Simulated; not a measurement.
# 2H-WTe2 bilayer, 2H (AA'): dipole of the cell against applied field, fitted and tested on a withheld row

System: 2H-WTe2 bilayer, 2H (AA'), 4 Te and 2 W in the cell. Cell as run: a = 3.505, b = 3.505, c = 28.516 Å, angles 90.0, 90.0, 120.0°, 6 atoms. From the study “2H-WTe2 bilayer (2H stacking) in a perpendicular field”.

Method: plane-wave DFT, PBE-D3(BJ), built-in PAW; response to a field along the normal, atoms held. The program's warnings: xc potential rough in thin density. Semilocal functionals give gaps that are too small, and excitons are not included. Spin-orbit coupling is left out, which matters for the bands of elements this heavy.

The table, with one value held back:

| applied field (V/Å) | dipole of the cell (e·Å) |
| --- | --- |
| -0.1 | -0.0742 |
| 0 | 0.0000 |
| 0.1 | ? |
| 0.2 | 0.1484 |
| 0.3 | 0.2227 |

**Question.** What dipole of the cell should the row at applied field = 0.1 V/Å hold? Fit a suitable law to the other rows.

**Law.** In a weak field the induced dipole is proportional to the field, so the points should lie on a straight line whose intercept is the permanent dipole. In symbols, p = c0 + c1 F, with dipole of the cell in e·Å.

**Fit.** Least squares on 4 rows: the means are 0.1 for F and 0.074225 for the value; the sums about the means are Sxx = 0.1 and Sxy = 0.07422. So c1 = Sxy/Sxx = 0.7422 and c0 = 0.074225 − c1 × 0.1 = 5.0000e-6.

| applied field (V/Å) | computed | fit | computed − fit |
| --- | --- | --- | --- |
| -0.1 | -0.0742 | -0.07421 | 0.00001 |
| 0 | 0.0000 | 0.00001 | -0.00001 |
| 0.2 | 0.1484 | 0.14844 | -0.00004 |
| 0.3 | 0.2227 | 0.22267 | 0.00004 |

The slope, 0.742 e Å²/V, is the response of the cell; times 14.40 eV Å it is a polarisability volume α of 10.7 Å³. Over the cell's area of 10.64 Å², 4πα/A = 12.6 Å, which in a slab model is d (1 − 1/ε).

**Prediction.** At applied field = 0.1 V/Å the law predicts 0.07422 e·Å. The computed value is 0.0742 e·Å, within one unit of its last digit of the prediction. The row lies between fitted rows, so this is an interpolation. The miss is of the size of the rounding of the printed values.

Measured cost of this study's runs, whether or not they are used above (PBE-D3(BJ), Te2W, 6 atoms, k-mesh 18×18×1, cutoff 420 eV), all on 4 threads of Intel Xeon at 2.50GHz (Skylake/Cascade Lake), shared host:

| run | runs | wall time |
| --- | --- | --- |
| SCF, bands and DOS | 1 | 55 s |
| SCF and bands | 4 | 55 to 62 s each |

[Hosts, paths, dates, database ids (printed as entryN), source tags and the programs' standing remarks are cut or masked in the printed files.]

[Maps of the electrostatic potential energy from the program leave out the sawtooth potential of an applied field or a dipole correction, so their vacuum need not be flat; planar profiles and work functions include it.]
